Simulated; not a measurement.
# Dielectric response of RbCl (001) films, part 2 of 6

Aim: the electronic and static ε of rocksalt RbCl (001) from films of several thicknesses in a field.

Plane-wave DFT, PBE, built-in PAW (the session's first sound run).

So far. Step 2 (Relaxation, 6 atoms, units 3): The gap is 4.76 eV, with the valence edge 6.01 eV and the conduction edge 1.25 eV under the upper vacuum level.

### 3. The relaxed film, single point, 6 atoms, units 3

The film was relaxed beforehand; a single point on the relaxed positions gives its levels and potential.

input.yaml reads:

```yaml
crystal:
  lattice:
    - [4.65276262, 0.0, 0.0]
    - [0.0, 4.65276262, 0.0]
    - [0.0, 0.0, 24.58]
  atoms:
    - { symbol: Rb, position: [0.5, 0.5, 0.3643858279] }
    - { symbol: Cl, position: [0.0, 0.0, 0.363530366] }
    - { symbol: Rb, position: [0.0, 0.0, 0.5000000012] }
    - { symbol: Cl, position: [0.5, 0.5, 0.4999999992] }
    - { symbol: Rb, position: [0.5, 0.5, 0.635614173] }
    - { symbol: Cl, position: [0.0, 0.0, 0.6364696327] }
kpoints:
  mp_grid: { grid: [6, 6, 1] }
hamiltonian:
  xc: pbe
scf:
  occupations: { method: fixed }
  convergence: { dr2_threshold: 1.0e-09 }
efield:
  axis: 3
  dipole_correction: true
  ramp_position: 0.97
  ramp_width: 0.06
output:
  eigenvalues: true
  write_potential: true
  write_density: true
  volumetric_format: npy
```

Launch:

```sh
$ dft run input.yaml --threads 4 --pin off --max-ram 8192MiB --backend cpu --events-out ev --progress --plain --runs-dir out
```

Numbers of over 12 decimals in the logs are rounded to 6 here.

Output:

```text
[...]
Crystal: 6 atoms, lattice volume = 532.113 Å³
Basis set: ecut = 420 eV, 10395 PW (Γ)
Bands: 30, of which v1, the nominal top of the filled ones, is band 24 counted from 1 (23 counted from 0)
Symmetry: 8 space group operations
k-points: 10 of 36
[...]
SCF iter   1: F=—  HF=-13052.007517 eV  |F-HF|=—  |Δ(HF+E_count)|=         —  Δρ=3.99e-4  dr2=2.02e-3  ethr=1.77e-3  p=0.000 e·Å  D=1.44e-8 V/Å  ΔV_dip=-0.00 eV  dr2_dipole=2.02e-10  V_vac-E_F(+/−)=5.97/5.97 eV  ⟨swp⟩=5.8  Hψ=1182  notcnv=0  defer=35
[...]
SCF iter   7: F=-13052.010027 eV  HF=-13052.010027 eV  |F-HF|=6.91e-11  |Δ(HF+E_count)|=   5.23e-9  Δρ=2.42e-7  dr2=2.22e-10  ethr=2.08e-12  p=0.000 e·Å  D=1.51e-8 V/Å  ΔV_dip=-0.00 eV  dr2_dipole=6.97e-18  V_vac-E_F(+/−)=6.01/6.01 eV  ⟨swp⟩=12.9  Hψ=1598  notcnv=0
SCF 1 converged in 7 iterations: F = -13052.010027 eV  dr2 = 2.22e-10
[...]
WARN: The output density's exchange-correlation potential varies sharply where the density is thin. Do not read a vacuum level from v_tot or v_xc, or from such a field of the output density. On a cell that repeats whose density bears no net charge and no dipole along the vacuum's axis use v_es (v_loc + v_h of the components); under efield.dipole_correction with no amplitude use v_es + v_field, which holds any externa [...]
SCF converged after 7 iterations
Free energy (F): -13052.010027 eV
[...]
Internal energy: -13052.010027 eV  (E = F + TS)
E sigma→0 (E₀):  -13052.010027 eV
Fermi energy:    -3.140736 eV
Dipole field:    D = 0.000000 V/Å  (p = 0.000000 e·Å, saw-weighted, corrected)
Work function:   Φ+ = 6.0060 eV   Φ− = 6.0060 eV
[...]
--- Band table (eV; the first three rows and the last of 10) ---
  k-point 0: bands = [... 20 lower, -3.1543, -3.1543, -3.1407, -3.1407, 1.6172, 1.9759, 2.6972, 3.1411, ... 2 higher]
  k-point 1: bands = [... 20 lower, -3.3182, -3.2379, -3.2245, -3.2130, 1.9368, 2.2190, 2.9461, 3.4555, ... 2 higher]
  k-point 2: bands = [... 20 lower, -3.3675, -3.3597, -3.3514, -3.2619, 2.6700, 2.8294, 3.6167, 4.0143, ... 2 higher]
  k-point 9: bands = [... 20 lower, -3.3334, -3.2942, -3.2942, -3.1854, 3.2588, 3.2588, 4.1098, 4.1098, ... 2 higher]
```

Elapsed: 4.4 s, on 4 threads of Arm Neoverse V1, shared host; peak memory 0.75 GiB; 17 s of CPU time.

This step gave:

```yaml
dipole_along_the_normal: 3.80e-8 e·Å
```

Running mean over 3.29 Å of the planar mean; the ramp of the sawtooth is left out. Table of electron's electrostatic potential energy less the highest filled level by z:

```
z (Å)  electron's electrostatic potential energy less the highest filled level (eV)
  3.5                                                                          6.01
  4.0                                                                          6.01
  4.5                                                                          6.01
  5.0                                                                          6.00
  5.5                                                                          5.99
  6.0                                                                          5.94
  6.5                                                                          5.69
  7.0                                                                          4.54
  7.5                                                                          2.34
  8.0                                                                         0.901
  8.5                                                                         0.545
  9.0                                                                         0.478
  9.5                                                                         0.478
 10.0                                                                         0.552
 10.5                                                                         0.681
 11.0                                                                         0.620
 11.5                                                                         0.489
 12.0                                                                         0.457
 12.5                                                                         0.456
 13.0                                                                         0.480
 13.5                                                                         0.596
 14.0                                                                         0.686
 14.5                                                                         0.576
 15.0                                                                         0.483
 15.5                                                                         0.475
 16.0                                                                         0.525
 16.5                                                                         0.793
 17.0                                                                          2.03
 17.5                                                                          4.23
 18.0                                                                          5.60
 18.5                                                                          5.92
 19.0                                                                          5.99
 19.5                                                                          6.00
 20.0                                                                          6.00
 20.5                                                                          6.01
 21.0                                                                          6.01
 21.5                                                                          6.01
```

The gap is 4.76 eV, with the valence edge 6.01 eV and the conduction edge 1.25 eV under the upper vacuum level.

### 4. Atoms held, 6 atoms, units 3, field 0.05 V/Å

A sawtooth potential applies the field, turning back in the middle of the vacuum. With the dipole correction the typed value is the field outside the slab. The induced dipole is small, so the SCF threshold is tight.

input.yaml: that of step 3 with these lines changed.

```diff
@@ -18,3 +18,3 @@
   occupations: { method: fixed }
-  convergence: { dr2_threshold: 1.0e-09 }
+  convergence: { dr2_threshold: 1.0e-10 }
 efield:
@@ -24,4 +24,4 @@
   ramp_width: 0.06
+  amplitude: 0.05
 output:
-  eigenvalues: true
   write_potential: true
```

Output:

```text
[...]
Crystal: 6 atoms, lattice volume = 532.113 Å³
Basis set: ecut = 420 eV, 10395 PW (Γ)
Bands: 30, of which v1, the nominal top of the filled ones, is band 24 counted from 1 (23 counted from 0)
Symmetry: 8 space group operations
k-points: 10 of 36
[...]
SCF iter   1: F=—  HF=-13053.633248 eV  |F-HF|=—  |Δ(HF+E_count)|=         —  Δρ=1.75e-2  dr2=4.64e0  ethr=3.10e-3  p=0.059 e·Å  D=2.01e-2 V/Å  ΔV_dip=-0.49 eV  dr2_dipole=4.64e-4  V_vac-E_F(+/−)=9.97/9.35 eV  ⟨swp⟩=5.9  Hψ=1191  notcnv=0  defer=31
[...]
SCF iter  11: F=-13052.010900 eV  HF=-13052.010900 eV  |F-HF|=1.09e-11  |Δ(HF+E_count)|=  6.37e-11  Δρ=4.80e-8  dr2=4.27e-12  ethr=1.00e-12  p=0.035 e·Å  D=1.19e-2 V/Å  ΔV_dip=-0.29 eV  dr2_dipole=1.00e-14  V_vac-E_F(+/−)=6.34/5.51 eV  ⟨swp⟩=11.5  Hψ=1356  notcnv=0
SCF 1 converged in 11 iterations: F = -13052.010900 eV  dr2 = 4.27e-12
[...]
SCF converged after 11 iterations
[...]
Free energy (F): -13052.010900 eV
[...]
Internal energy: -13052.010900 eV  (E = F + TS)
E sigma→0 (E₀):  -13052.010900 eV
Fermi energy:    -3.076216 eV
Dipole field:    D = 0.011866 V/Å  (p = 0.034893 e·Å, saw-weighted, corrected)
Work function:   not extracted (applied field tilts the vacuum); planar V_es + V_field profile in the machine report
[...]
--- Band table (eV; the first three rows and the last of 10) ---
  k-point 0: bands = [... 20 lower, -3.2182, -3.2182, -3.0762, -3.0762, 1.5833, 1.9944, 2.6638, 3.1357, ... 2 higher]
  k-point 1: bands = [... 20 lower, -3.2898, -3.2504, -3.2115, -3.1472, 1.8884, 2.2530, 2.9111, 3.3987, ... 2 higher]
  k-point 2: bands = [... 20 lower, -3.4274, -3.3979, -3.2838, -3.2289, 2.5837, 2.9053, 3.5785, 3.9593, ... 2 higher]
  k-point 9: bands = [... 20 lower, -3.3628, -3.2429, -3.2429, -3.1563, 3.2543, 3.2543, 4.1084, 4.1084, ... 2 higher]
```

Wall time 5.1 s (4 threads); peak memory 0.75 GiB.

Numbers from this step:

```yaml
gap_on_the_k_mesh: 4.660 eV
dipole_along_the_normal: 0.03489 e·Å
```

The dipole is 0.0349 e·Å, and the gap on the mesh 4.660 eV.

### 5. Atoms held, 6 atoms, units 3, field -0.05 V/Å

input.yaml: that of step 4 with these lines changed.

```diff
@@ -24,3 +24,3 @@
   ramp_width: 0.06
-  amplitude: 0.05
+  amplitude: -0.05
 output:
```

Output:

```text
[...]
Crystal: 6 atoms, lattice volume = 532.113 Å³
Basis set: ecut = 420 eV, 10395 PW (Γ)
Bands: 30, of which v1, the nominal top of the filled ones, is band 24 counted from 1 (23 counted from 0)
Symmetry: 8 space group operations
k-points: 10 of 36
[...]
k-point 0: bands = [... 20 lower, -3.2182, -3.2182, -3.0762, -3.0762, 1.5833, 1.9944, 2.6638, 3.1357, ... 2 higher]
  k-point 1: bands = [... 20 lower, -3.2898, -3.2504, -3.2115, -3.1472, 1.8884, 2.2530, 2.9111, 3.3987, ... 2 higher]
  k-point 2: bands = [... 20 lower, -3.4274, -3.3979, -3.2838, -3.2289, 2.5837, 2.9053, 3.5785, 3.9593, ... 2 higher]
  k-point 9: bands = [... 20 lower, -3.3628, -3.2429, -3.2429, -3.1563, 3.2543, 3.2543, 4.1084, 4.1084, ... 2 higher]
[key lines of the parts left out:]
SCF converged after 11 iterations
Free energy (F): -13052.010900 eV
Fermi energy:    -3.076215 eV
Dipole field:    D = -0.011866 V/Å  (p = -0.034893 e·Å, saw-weighted, corrected)
```

Wall time 5.1 s (4 threads); peak memory 0.75 GiB; 19 s of CPU time.

The dipole is -0.0349 e·Å, and the gap on the mesh 4.660 eV.

### 6. Response with the atoms held, 6 atoms, units 3

This step: plane-wave DFT, PBE, built-in PAW; response to a field along the normal, atoms held.

The two fields give this film's response with the atoms held: the electronic part.

This step gave:

- equivalent conductor thickness p/(ε₀AE): 5.833 Å
- distance between the outer atoms: 6.709 Å
- thickness: 9.87 Å

Local field over the applied field, running mean. From the potentials at -0.05 and 0.05 V/Å; running mean over 3.29 Å, taken twice. Local field over applied field against z:

```
z (Å)  local field over applied field
  4.0                           0.991
  4.5                           0.989
  5.0                           0.974
  5.5                           0.943
  6.0                           0.893
  6.5                           0.826
  7.0                           0.748
  7.5                           0.666
  8.0                           0.588
  8.5                           0.523
  9.0                           0.475
  9.5                           0.446
 10.0                           0.433
 10.5                           0.429
 11.0                           0.428
 11.5                           0.428
 12.0                           0.429
 12.5                           0.429
 13.0                           0.428
 13.5                           0.428
 14.0                           0.429
 14.5                           0.432
 15.0                           0.443
 15.5                           0.469
 16.0                           0.514
 16.5                           0.577
 17.0                           0.653
 17.5                           0.735
 18.0                           0.814
 18.5                           0.884
 19.0                           0.936
 19.5                           0.970
 20.0                           0.988
 20.5                           0.994
```

Electrons, planar mean, per unit field. Induced electron density against z:

z (Å), induced electron density (e/Å³ per V/Å) and a bar from the least value:
```
      4.0    0.00000 ###############
      4.5    0.00001 ###############
      5.0    0.00002 ###############
      5.5    0.00005 ###############
      6.0    0.00015 ################
      6.5    0.00041 #################
      7.0    0.00101 ###################
      7.5    0.00226 #########################
      8.0    0.00352 ##############################
      8.5    0.00163 ######################
      9.0   -0.00001 ###############
      9.5   -0.00235 #####
     10.0   -0.00298 ##
     10.5   -0.00064 ############
     11.0    0.00193 #######################
     11.5    0.00329 #############################
     12.0    0.00080 ##################
     12.5   -0.00050 #############
     13.0   -0.00310 ##
     13.5   -0.00231 #####
     14.0    0.00023 ################
     14.5    0.00268 ##########################
     15.0    0.00281 ###########################
     15.5    0.00021 ################
     16.0   -0.00119 ##########
     16.5   -0.00351 
     17.0   -0.00252 ####
     17.5   -0.00116 ##########
     18.0   -0.00047 #############
     18.5   -0.00018 ##############
     19.0   -0.00006 ###############
     19.5   -0.00002 ###############
     20.0   -0.00001 ###############
     20.5    0.00000 ###############
```

By hand: between -0.05 and 0.05 V/Å the dipole changes by 0.06979 e·Å, a slope of 0.6979 e·Å²/V. A perfect conductor of thickness t has p = ε₀AEt, so t = 180.95 × 0.6979 / 21.648 = 5.83 Å (e/ε₀ = 180.95 V·Å, A in Å²).

The induced dipole is that of a conductor 5.83 Å thick.

### 7. Relaxing in the field, 6 atoms, field 0.05 V/Å

This step: plane-wave DFT, PBE, built-in PAW.

Now the atoms may follow the field. A weak field makes forces of meV/Å to tens of meV/Å, so the force tolerance is set well below the usual one.

input.yaml: that of step 5 with these lines changed.

```diff
@@ -24,3 +24,6 @@
   ramp_width: 0.06
-  amplitude: -0.05
+  amplitude: 0.05
+relax:
+  f_tol: 0.0006
+  max_steps: 70
 output:
```

Output:

```text
[...]
Crystal: 6 atoms, lattice volume = 532.113 Å³
Basis set: ecut = 420 eV, 10395 PW (Γ), exchange–correlation on 64×64×360 points (8 copies of the dense FFT grid, shifted against one another)
Bands: 30, of which v1, the nominal top of the filled ones, is band 24 counted from 1 (23 counted from 0)
Symmetry: 8 space group operations
k-points: 10 of 36
[...]
SCF iter   1: F=—  HF=-13053.633186 eV  |F-HF|=—  |Δ(HF+E_count)|=         —  Δρ=1.75e-2  dr2=4.64e0  ethr=3.10e-3  p=0.059 e·Å  D=2.01e-2 V/Å  ΔV_dip=-0.49 eV  dr2_dipole=4.64e-4  V_vac-E_F(+/−)=9.97/9.35 eV  ⟨swp⟩=5.9  Hψ=1191  notcnv=0  defer=31
[...]
SCF iter  11: F=-13052.010848 eV  HF=-13052.010848 eV  |F-HF|=1.46e-11  |Δ(HF+E_count)|=  1.73e-10  Δρ=5.12e-8  dr2=5.00e-12  ethr=1.00e-12  p=0.035 e·Å  D=1.19e-2 V/Å  ΔV_dip=-0.29 eV  dr2_dipole=1.13e-14  V_vac-E_F(+/−)=6.34/5.51 eV  ⟨swp⟩=7.0  Hψ=1573  notcnv=0
SCF 1 converged in 11 iterations: F = -13052.010848 eV  dr2 = 5.00e-12
[...]
relax step   1: F+E_penalty+E_count = -13052.01084770 eV  Δ(F+E_penalty+E_count) = +0.000e0 eV  max|allowed force component| = 2.501e-2 eV/Å  Δτ_max = 0.0000 Å  (11 SCF iters, accepted)
[...]
SCF iter   7: F=-13052.011366 eV  HF=-13052.011366 eV  |F-HF|=6.18e-11  |Δ(HF+E_count)|=   1.15e-9  Δρ=1.42e-7  dr2=6.92e-11  ethr=1.00e-12  p=0.053 e·Å  D=1.79e-2 V/Å  ΔV_dip=-0.44 eV  dr2_dipole=3.15e-14  V_vac-E_F(+/−)=6.30/5.62 eV  ⟨swp⟩=5.1  Hψ=1765  notcnv=0
SCF 2 converged in 7 iterations: F = -13052.011366 eV  dr2 = 6.92e-11
relax step   2: F+E_penalty+E_count = -13052.01136645 eV  Δ(F+E_penalty+E_count) = -5.187e-4 eV  max|allowed force component| = 1.042e-2 eV/Å  Δτ_max = 0.0093 Å  (7 SCF iters, accepted)
SCF iter   1: F=—  HF=-13052.011312 eV  |F-HF|=—  |Δ(HF+E_count)|=         —  Δρ=2.82e-5  dr2=4.12e-5  ethr=5.20e-7  p=0.053 e·Å  D=1.79e-2 V/Å  ΔV_dip=-0.44 eV  dr2_dipole=1.89e-5  V_vac-E_F(+/−)=6.30/5.62 eV  ⟨swp⟩=2.6  Hψ=589  notcnv=0  defer=40
[...]
SCF iter   6: F=-13052.011400 eV  HF=-13052.011400 eV  |F-HF|=1.06e-10  |Δ(HF+E_count)|=  4.49e-10  Δρ=1.60e-7  dr2=7.76e-11  ethr=1.00e-12  p=0.057 e·Å  D=1.94e-2 V/Å  ΔV_dip=-0.48 eV  dr2_dipole=1.63e-13  V_vac-E_F(+/−)=6.30/5.65 eV  ⟨swp⟩=7.0  Hψ=1719  notcnv=0
SCF 3 converged in 6 iterations: F = -13052.011400 eV  dr2 = 7.76e-11
relax step   3: F+E_penalty+E_count = -13052.01139961 eV  Δ(F+E_penalty+E_count) = -3.317e-5 eV  max|allowed force component| = 6.422e-4 eV/Å  Δτ_max = 0.0033 Å  (6 SCF iters, accepted)
SCF iter   1: F=—  HF=-13052.011400 eV  |F-HF|=—  |Δ(HF+E_count)|=         —  Δρ=3.27e-6  dr2=2.80e-7  ethr=8.46e-9  p=0.057 e·Å  D=1.94e-2 V/Å  ΔV_dip=-0.48 eV  dr2_dipole=2.70e-9  V_vac-E_F(+/−)=6.30/5.65 eV  ⟨swp⟩=2.2  Hψ=545  notcnv=0  defer=33
[...]
SCF iter   4: F=-13052.011400 eV  HF=-13052.011400 eV  |F-HF|=8.55e-11  |Δ(HF+E_count)|=  6.06e-10  Δρ=1.57e-7  dr2=7.73e-11  ethr=1.00e-12  p=0.057 e·Å  D=1.94e-2 V/Å  ΔV_dip=-0.48 eV  dr2_dipole=9.19e-13  V_vac-E_F(+/−)=6.30/5.65 eV  ⟨swp⟩=6.0  Hψ=1863  notcnv=0
SCF 4 converged in 4 iterations: F = -13052.011400 eV  dr2 = 7.73e-11
relax step   4: F+E_penalty+E_count = -13052.01139978 eV  Δ(F+E_penalty+E_count) = -1.711e-7 eV  max|allowed force component| = 1.046e-4 eV/Å  Δτ_max = 0.0003 Å  (4 SCF iters, accepted)
NSCF: frozen V_eff on 10 k-points
[...]
SCF converged after 4 iterations
[...]
Free energy (F): -13052.011400 eV
[...]
Internal energy: -13052.011400 eV  (E = F + TS)
E sigma→0 (E₀):  -13052.011400 eV
Fermi energy:    -3.127930 eV
Dipole field:    D = 0.019379 V/Å  (p = 0.056988 e·Å, saw-weighted, corrected)
Work function:   not extracted (applied field tilts the vacuum); planar V_es + V_field profile in the machine report
[...]
--- Forces (eV/Å), atoms counted from 1 ---
  atom   1  Rb    -0.00000000     0.00000000    -0.00009865
  atom   2  Cl     0.00000000     0.00000000    -0.00009081
  atom   3  Rb    -0.00000000     0.00000000     0.00007053
  atom   4  Cl     0.00000000     0.00000000     0.00010420
  atom   5  Rb     0.00000000     0.00000000    -0.00001269
  atom   6  Cl     0.00000000     0.00000000     0.00002522
  max |Σ_I F_I| component: 2.20e-6 eV/Å
--- Band table (eV; the first three rows and the last of 10) ---
  k-point 0: bands = [... 20 lower, -3.1671, -3.1671, -3.1279, -3.1279, 1.6099, 1.9764, 2.6858, 3.1411, ... 2 higher]
  k-point 1: bands = [... 20 lower, -3.3024, -3.2379, -3.2352, -3.1994, 1.9256, 2.2231, 2.9353, 3.4376, ... 2 higher]
  k-point 2: bands = [... 20 lower, -3.3744, -3.3705, -3.3366, -3.2588, 2.6454, 2.8473, 3.6067, 3.9985, ... 2 higher]
  k-point 9: bands = [... 20 lower, -3.3358, -3.2873, -3.2873, -3.1830, 3.2587, 3.2587, 4.1099, 4.1099, ... 2 higher]
--- Relaxed structure (4 steps of the walk, 4 accepted, 0 SCFs on fresh bases) ---
  F+E_penalty+E_count = -13052.01139978 eV   max|allowed force component| = 1.046e-4 eV/Å
  atoms:
    - { symbol: Rb, position: [0.5, 0.5, 0.364765] }
    - { symbol: Cl, position: [0, 0.0, 0.363096] }
    - { symbol: Rb, position: [0, 0.0, 0.500122] }
    - { symbol: Cl, position: [0.5, 0.5, 0.499919] }
    - { symbol: Rb, position: [0.5, 0.5, 0.636033] }
    - { symbol: Cl, position: [0, 0.0, 0.636065] }
```

Wall time 12 s (4 threads); peak memory 0.73 GiB.

Relaxation path:

```
step  energy less that of the first step (eV)  largest force component (eV/Å)
   1                                   0.0000                          0.0250
   2                                  -0.0005                          0.0104
   3                                  -0.0006                          0.0006
   4                                  -0.0006                          0.0001
```

The run keeps the 8 symmetry operations that it works with, so distortions that break them were not tested.

The atoms that moved most (Å):

```
atom     dx     dy      dz  length
 Cl2  0.000  0.000  -0.011   0.011
 Rb5  0.000  0.000   0.010   0.010
 Cl6  0.000  0.000  -0.010   0.010
 Rb1  0.000  0.000   0.009   0.009
```

The relaxed structure:

```xyz
6
Lattice="4.6528 0.0000 0.0000 0.0000 4.6528 0.0000 0.0000 0.0000 24.5800" Properties=species:S:1:pos:R:3
Rb    2.3264    2.3264    8.9659
Cl    0.0000    0.0000    8.9249
Rb    0.0000    0.0000   12.2930
Cl    2.3264    2.3264   12.2880
Rb    2.3264    2.3264   15.6337
Cl    0.0000    0.0000   15.6345
```

Numbers from this step:

- gap on the k-mesh: 4.738 eV
- dipole along the normal: 0.05699 e·Å

The relaxation took 4 steps and lowered the energy by 5.5e-4 eV; the largest force on the free atoms ends at 1.1e-4 eV/Å.

The dipole is 0.0570 e·Å, and the gap on the mesh 4.738 eV.

(Continued in part 3 of 6.)

[Logs are printed without paths, hosts, clocks, repeated set-up lines and the standing remarks that a program may print on its own settings, such as how far it seeks lower states.]

[Hosts, paths, dates, database ids (printed as entryN), source tags and the programs' standing remarks are cut or masked in the printed files.]

[Maps of the electrostatic potential energy from the program leave out the sawtooth potential of an applied field or a dipole correction, so their vacuum need not be flat; planar profiles and work functions include it.]
